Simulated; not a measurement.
# BO (GaSe-type monolayer): band gap by G0W0 on HSE06

How far does one-shot GW move the HSE06 gap of BO (GaSe-type monolayer)?

Method: HSE06, then G0W0 on it, plane waves, PAW, in the unnamed code.

## 1. Starting point

The cell holds 4 atoms: 2 B and 2 O. Its edges and angles: a = 2.442 Å, b = 2.442 Å, c = 29.000 Å, α = 90.0°, β = 90.0°, γ = 120.0°. Vacuum lies along c.

The structure was relaxed with PBE. The runs that relaxed it are not among those shown. The Coulomb interaction is cut off across the vacuum.

The logs state that the PAW files were generated under PBE.

## 2. HSE06 levels on the mesh and at listed points

HSE06 mixes in a quarter of exact exchange at short range.

This step: DFT, HSE06, plane waves, PAW; PAW set soft_1.

Contents of input.yaml:

```yaml
crystal:
  lattice:
    - [2.442226206, 0.0, 0.0]
    - [-1.221113103, 2.1150299362, 0.0]
    - [0.0, 0.0, 29.0]
  atoms:
    - { symbol: B, position: [0.3333333333, 0.6666666667, 0.5305535553] }
    - { symbol: B, position: [0.3333333333, 0.6666666667, 0.4694464447] }
    - { symbol: O, position: [0.6666666667, 0.3333333333, 0.5503965249] }
    - { symbol: O, position: [0.6666666667, 0.3333333333, 0.4496034751] }
  periodic: [true, true, false]
kpoints:
  mp_grid: { grid: [6, 6, 1] }
  band_path:
    path:
      - [0.0, 0.0, 0.0]
      - [0.5, 0.0, 0.0]
      - [0.3333333333, 0.3333333333, 0.0]
      - [0.1111111111, 0.1111111111, 0.0]
      - [0.35, 0.0, 0.0]
    npoints: 1
hamiltonian:
  xc: hse06
  pseudopotentials: { kind: paw, paw: { folder: soft_1 } }
scf:
  occupations: { method: fixed }
  n_extra_bands: 5
  convergence: { dr2_threshold: 1.0e-10 }
output:
  eigenvalues: true
  write_density: true
  write_potential: true
  elf: true
  volumetric_format: npy
```

The run is started by

```sh
$ dft run input.yaml --threads 4 --pin off --max-ram 17510MiB --backend cpu --events-out ev --progress --plain --runs-dir out
```

Numbers of over 12 decimals in the logs are rounded to 6 here.

The log of the run:

```text
scf.n_extra_bands = 5 over 9 filled bands (N_el = 18.0): the run solves 14 bands
Engine: dft, aarch64-unknown-linux-gnu
Pseudopotentials: kind: paw
Pseudopotential: B, paw, valence charge 3, recommended cutoff 420 eV (normal), soft_1/B.paw
Pseudopotential: O, paw, valence charge 6, recommended cutoff 420 eV (normal), soft_1/O.paw
Functional definition: HSE06
  parameter a = 0.25
  parameter omega = 0.11/bohr
  exchange = pbe_x - a*pbe_x_sr(omega) + a*exact_x_sr(omega)
  correlation = pbe_c
davidson cushion auto → on  (no smearing: the cushion is to keep the highest requested band from converging to the state above it; pin scf.eigensolver.cushion to override)
Crystal: 4 atoms, lattice volume = 149.796 Å³
Basis set: ecut = 420 eV, 2839 PW (Γ)
Bands: 14, of which v1, the nominal top of the filled ones, is band 9 counted from 1 (8 counted from 0)
Symmetry: 12 space group operations
Space group: P-6m2 (ITA 187), of the structure as read, at distance tolerance 5.3e-5 Å
k-points: 7 of 36 (time reversal used)
Non-local potential: B, projectors of the file, l = 0: 2, l = 1: 2, l = 2: 1
Non-local potential: O, projectors of the file, l = 0: 2, l = 1: 2, l = 2: 1
PAW form: soft (Blöchl's): semilocal exchange-correlation on the pseudo side does not see the compensation charge
PAW frozen core: B, regenerated for the run's functional, and the local potential with it (the file was generated under x = pbe(κ = 0.804, μ = 0.219515), c = pbe(β = 0.066725))
PAW frozen core: O, regenerated for the run's functional, and the local potential with it (the file was generated under x = pbe(κ = 0.804, μ = 0.219515), c = pbe(β = 0.066725))
PAW one-centre angular grid: B, 110 points (default); XC on 64 Gauss nodes
PAW one-centre angular grid: O, 110 points (default); XC on 96 Gauss nodes
Initial density: superposition of atomic densities (neutral atoms: chi_scale 0, normalization atom)
Initial wavefunctions: pseudopotential atomic-orbital guess
Functional: x = pbe(κ = 0.804, μ = 0.219515), c = pbe(β = 0.066725), warm-up for x = pbe(κ = 0.804, μ = 0.219515) + 0.25 (exact − pbe) at short range (hse, ω = 0.207870 Å⁻¹), c = pbe(β = 0.066725); HSE06 as pw.x's `hse` composes it (authors' and Libxc's form: `xc: wpbeh`)
iter 1 solved again at ethr=2.33e-2 eV; its pass at ethr=1.00e-1 eV (dr2=4.20e0 eV) is discarded
SCF iter   1: F=—  HF=-1449.932341 eV  |F-HF|=—  |Δ(HF+E_count)|=         —  Δρ=6.30e-2  dr2=4.21e0  ethr=2.33e-2  ⟨swp⟩=3.9  Hψ=622  notcnv=0
preconditioner: auto → none  [insulator: Δε(μ)=5.341 eV  Ē_g=19.246 eV  n_scr=16 (ndim 8)  ℏωp=12.9 eV  f_vac=0.774]
SCF iter   2: F=—  HF=-1448.836629 eV  |F-HF|=—  |Δ(HF+E_count)|=    1.10e0  Δρ=2.81e-2  dr2=6.97e-1  ethr=2.33e-2  ⟨swp⟩=4.0  Hψ=273  notcnv=0  defer=6
SCF iter   3: F=—  HF=-1448.723134 eV  |F-HF|=—  |Δ(HF+E_count)|=   1.13e-1  Δρ=1.08e-2  dr2=1.48e-1  ethr=3.87e-3  ⟨swp⟩=4.9  Hψ=300  notcnv=0  defer=6
iter 4 solved again at ethr=5.43e-5 eV; its pass at ethr=8.23e-4 eV (dr2=9.78e-3 eV) is discarded
SCF iter   4: F=—  HF=-1448.703012 eV  |F-HF|=—  |Δ(HF+E_count)|=   2.01e-2  Δρ=3.59e-3  dr2=9.31e-3  ethr=5.43e-5  ⟨swp⟩=4.1  Hψ=550  notcnv=0  defer=4
SCF iter   5: F=-1448.704401 eV  HF=-1448.704227 eV  |F-HF|=1.74e-4  |Δ(HF+E_count)|=   1.21e-3  Δρ=8.05e-4  dr2=3.65e-4  ethr=5.17e-5  ⟨swp⟩=2.6  Hψ=229  notcnv=0  defer=1
SCF 1 stopped early in 5 iterations: F = -1448.704401 eV  dr2 = 3.65e-4
  greatest PAW one-centre occupation: 0.860 electrons in one spin orbital (limit 2), on the O atom at site 3 (counted from 0), in its partial waves of l = 0
Initial density: handed on by an earlier stage of this run
Initial wavefunctions: those handed on with the density
Functional: x = pbe(κ = 0.804, μ = 0.219515) + 0.25 (exact − pbe) at short range (hse, ω = 0.207870 Å⁻¹), c = pbe(β = 0.066725); HSE06 as pw.x's `hse` composes it (authors' and Libxc's form: `xc: wpbeh`)
Exchange kernel: α = 0.2500, screened, ω = 0.2079 Å⁻¹, Wigner–Seitz truncation, v(0) = 1026.9046 eV·Å³, q-mesh 6×6×1, nearest image of the exchange supercell L = 14.65 Å, pair-density grid 15×15×135, without the augmentation charges, whose exchange is taken in its separable form by FFT convolution over the k-point mesh (sized by the pseudopotential files, 15×15×200 at the most), smooth part of the exact exchange by density-matrix convolution
Frozen-core exchange: fock
SCF iter   1: F=—  HF=-1448.707876 eV  |F-HF|=—  |Δ(HF+E_count)|=         —  Δρ=4.70e-3  dr2=2.47e-2  ethr=2.03e-5  ⟨swp⟩=10.6  Hψ=583  notcnv=0
preconditioner: auto → none  [insulator: Δε(μ)=6.329 eV  Ē_g=20.469 eV  n_scr=16 (ndim 8)  ℏωp=12.9 eV  f_vac=0.786]
SCF iter   2: F=—  HF=-1448.700148 eV  |F-HF|=—  |Δ(HF+E_count)|=   7.73e-3  Δρ=1.60e-3  dr2=2.09e-3  ethr=2.03e-5  ⟨swp⟩=4.0  Hψ=310  notcnv=0
SCF iter   3: F=—  HF=-1448.705026 eV  |F-HF|=—  |Δ(HF+E_count)|=   4.88e-3  Δρ=3.72e-4  dr2=1.26e-4  ethr=9.13e-6  ⟨swp⟩=4.0  Hψ=297  notcnv=0  defer=2
SCF iter   4: F=-1448.704987 eV  HF=-1448.704987 eV  |F-HF|=1.21e-7  |Δ(HF+E_count)|=   3.88e-5  Δρ=2.91e-5  dr2=6.12e-6  ethr=6.16e-7  ⟨swp⟩=3.9  Hψ=290  notcnv=0
SCF 2 stopped early in 4 iterations: F = -1448.704987 eV  dr2 = 6.12e-6
  greatest PAW one-centre occupation: 0.864 electrons in one spin orbital (limit 2), on the O atom at site 3 (counted from 0), in its partial waves of l = 0
hybrid outer 1: dexx = +6.287e-3 eV, tail = 2.30e-5 eV
Exchange kernel: α = 0.2500, screened, ω = 0.2079 Å⁻¹, Wigner–Seitz truncation, v(0) = 1026.9046 eV·Å³, q-mesh 6×6×1, nearest image of the exchange supercell L = 14.65 Å, pair-density grid 15×15×135, without the augmentation charges, whose exchange is taken in its separable form by FFT convolution over the k-point mesh (sized by the pseudopotential files, 15×15×200 at the most), smooth part of the exact exchange by density-matrix convolution
Frozen-core exchange: fock
SCF iter   1: F=—  HF=-1448.705096 eV  |F-HF|=—  |Δ(HF+E_count)|=         —  Δρ=4.84e-5  dr2=1.68e-6  ethr=6.38e-7  ⟨swp⟩=4.1  Hψ=264  notcnv=0
preconditioner: auto → none  [insulator: Δε(μ)=6.318 eV  Ē_g=20.454 eV  n_scr=16 (ndim 8)  ℏωp=12.9 eV  f_vac=0.787]
iter 2 solved again at ethr=2.15e-10 eV; its pass at ethr=8.49e-9 eV (dr2=3.88e-8 eV) is discarded
SCF iter   2: F=—  HF=-1448.705096 eV  |F-HF|=—  |Δ(HF+E_count)|=   1.07e-7  Δρ=9.04e-6  dr2=1.25e-7  ethr=2.15e-10  ⟨swp⟩=4.3  Hψ=634  notcnv=0  defer=2
SCF iter   3: F=—  HF=-1448.705096 eV  |F-HF|=—  |Δ(HF+E_count)|=   7.99e-7  Δρ=5.25e-6  dr2=2.45e-8  ethr=2.15e-10  ⟨swp⟩=5.6  Hψ=399  notcnv=0  defer=9
SCF iter   4: F=—  HF=-1448.705096 eV  |F-HF|=—  |Δ(HF+E_count)|=   8.14e-9  Δρ=1.52e-6  dr2=2.83e-9  ethr=1.26e-10  ⟨swp⟩=3.3  Hψ=259  notcnv=0  defer=2
SCF iter   5: F=—  HF=-1448.705096 eV  |F-HF|=—  |Δ(HF+E_count)|=   1.47e-8  Δρ=9.64e-7  dr2=7.83e-10  ethr=7.57e-12  ⟨swp⟩=6.1  Hψ=404  notcnv=0  defer=8
SCF iter   6: F=-1448.705096 eV  HF=-1448.705096 eV  |F-HF|=3.87e-12  |Δ(HF+E_count)|=  3.00e-10  Δρ=1.45e-7  dr2=5.72e-11  ethr=4.13e-12  ⟨swp⟩=3.6  Hψ=250  notcnv=0  defer=2
SCF 3 converged in 6 iterations: F = -1448.705096 eV  dr2 = 5.72e-11
  greatest PAW one-centre occupation: 0.864 electrons in one spin orbital (limit 2), on the O atom at site 2 (counted from 0), in its partial waves of l = 0
hybrid outer 2: dexx = +9.885e-7 eV, tail = 4.33e-9 eV, Δε = 3.28e-3 eV (about 5.16e-5 eV left of the loop's levels)
NSCF: frozen V_eff on 5 k-points
WARN: The output density's exchange-correlation potential varies sharply where the density is thin. Do not read a vacuum level from v_tot or v_xc, or from such a field of the output density. On a cell that repeats whose density bears no net charge and no dipole along the vacuum's axis use v_es (v_loc + v_h of the components); under efield.dipole_correction with no amplitude use v_es + v_field, which holds any externa [...]
hybrid SCF converged: 2 outer / 10 inner (+5 warm-up), last move |dexx| = 9.88e-7 eV, tail = 4.33e-9 eV
Stability not checked: this state was not tested for a lower state beside it, because the functional holds exact exchange (a hybrid, or Hartree-Fock), whose exchange loop this test does not read (fock_operator; see scf.lower_state_search)
Free energy (F): -1448.705096 eV
Frozen-core exchange: fock
Harris-Foulkes:  -1448.705096 eV  (|F-HF|=3.87e-12)
Internal energy: -1448.705096 eV  (E = F + TS)
E sigma→0 (E₀):  -1448.705096 eV
Fermi energy:    -7.718333 eV
--- Per-component energies (eV) ---
  E_band       = -315.907316
  E_kinetic    = 441.109404
  E_local      = -32943.321314  (includes V_loc(G=0)·N_el)
  E_nonlocal   = 118.236647
  E_hartree    = 16226.813498
  E_xc         = -168.201335
  E_vxc        = -207.555747  (∫ρ·V_xc dr)
  E_exx        = -50.135233  (= α·E_x^exact, valence–valence)
  E_paw        = -472.909111  (= ΣΔE_a)
  E_vpaw       = -77.734149  (= ΣTr[D̂ρ^β])
  E_aug_tail   = 0.001573  (compensation charges beyond the density's cutoff)
  E_ewald      = 15399.779208
  E_core_change = -0.078433  (= ΣΔE_core)
  E_smearing   = -0.000000  (= −TS)
  E_closure    = -0.000000  (closes the sum)
  Σ components = -1448.705096   (vs F -1448.705096, Δ=-3.41e-12)
--- Band table (eV; the first three rows and the last of 7) ---
  k-point 0: bands = [... 5 lower, -11.4051, -11.2117, -11.2117, -7.9756, -0.3359, -0.2164, 0.5937, 0.6632, ... 1 higher]
  k-point 1: bands = [... 5 lower, -12.9390, -12.1235, -11.8639, -7.7183, 0.5527, 0.5700, 1.4118, 1.5162, ... 1 higher]
  k-point 2: bands = [... 5 lower, -13.3166, -12.9675, -12.1481, -8.1742, -0.5826, 2.5357, 3.3724, 3.5310, ... 1 higher]
  k-point 6: bands = [... 5 lower, -17.0646, -12.6755, -11.3850, -9.2715, -1.2050, 3.8262, 6.1263, 6.6965, ... 1 higher]
  the weakly bound empty levels are not read free of the cell's end (exact_exchange)
```

Wall time 18 s (4 threads of Arm Neoverse V2, shared host); peak memory 1.2 GiB.

The column dr2 measures how far the density is from self-consistency, as an energy; F and HF (Harris–Foulkes) agree once it is small.

This step gave:

```
gap                             : 6.293 eV
valence top at                  : k = (0.111, 0.111, 0.000)
conduction bottom at            : M
least direct gap                : 7.568 eV
cell height                     : 29.00 Å
thickness between outer atoms   : 2.923 Å
ionisation potential (top face) : 7.694 eV
electron affinity (top face)    : 1.400 eV
exact-exchange fraction         : 0.25
```

Over mesh and listed points the gap is 6.293 eV, from k = (0.111, 0.111, 0.000) to k = (0.500, 0.000, 0.000). The least direct gap found is 7.568 eV, at k = (0.350, 0.000, 0.000). On the 6×6×1 mesh alone the same run gives 6.318 eV, so that mesh misses an edge of HSE06: 6.318 − 6.293 = +0.025 eV. The program's warnings for this run: xc potential rough in thin density.

Valence density in the ca plane at fractional y = 0.333, with atoms of O within 0.2 Å of it. It is the smooth field of the valence electrons, not physical close to the nuclei.

Values in e/Å³, 5 rows by 16 columns, each cell a mean:
```
0.0 0.0 0.0 0.0 0.0 0.0 0.0 1.8 1.6 0.2 2.2 1.1 0.0 0.0 0.0 0.0
0.0 0.0 0.0 0.0 0.0 0.0 0.1 3.9 2.9 0.2 4.4 2.4 0.0 0.0 0.0 0.0
0.0 0.0 0.0 0.0 0.0 0.0 0.0 1.7 1.5 0.2 2.0 1.0 0.0 0.0 0.0 0.0
0.0 0.0 0.0 0.0 0.0 0.0 0.0 0.3 0.5 0.3 0.5 0.2 0.0 0.0 0.0 0.0
0.0 0.0 0.0 0.0 0.0 0.0 0.0 0.3 0.5 0.3 0.5 0.2 0.0 0.0 0.0 0.0
```
Columns run along c (16.0 Å, from fractional 0.18 to 0.74 of the cell), rows up along a (2.4 Å). Atoms in or near the plane, at fractional coordinates: O at (0.55, 0.67), O at (0.45, 0.67).

Electrostatic potential energy in the ca plane at fractional y = 0.333, with atoms of O within 0.2 Å of it. With pseudopotentials it is smooth inside the atoms' cores, unlike the true potential.

Values in eV, 5 rows by 16 columns, each cell a mean:
```
  0   0   0   0   0   0   0 -20 -21  -5 -27 -13   0   0   0   0
  0   0   0   0   0   0   0 -29 -27  -5 -35 -21   0   0   0   0
  0   0   0   0   0   0   0 -19 -20  -6 -26 -12   0   0   0   0
  0   0   0   0   0   0   0  -5 -15  -8 -15  -3   0   0   0   0
  0   0   0   0   0   0   0  -5 -14  -8 -14  -3   0   0   0   0
```
Columns run along c (16.0 Å, from fractional 0.18 to 0.74 of the cell; values clipped at the 3rd and 97th percentile), rows up along a (2.4 Å). Atoms in or near the plane, at fractional coordinates: O at (0.55, 0.67), O at (0.45, 0.67).

(Part 1 of 2 ends here.)

[Paths, hosts, dates, memory and timing lines, banners, echoed tables and standing remarks are left out of the program output.]

[Logs are printed without paths, hosts, clocks, repeated set-up lines and the standing remarks that a program may print on its own settings, such as how far it seeks lower states.]

[Runs of the session that timed out or met a known fault of the program may be left out.]

[Cells called generated may have been cut or substituted from an entry of the Crystallography Open Database or the Materials Project.]

[Hosts, paths, dates, database ids (printed as entryN), source tags and the programs' standing remarks are cut or masked in the printed files.]
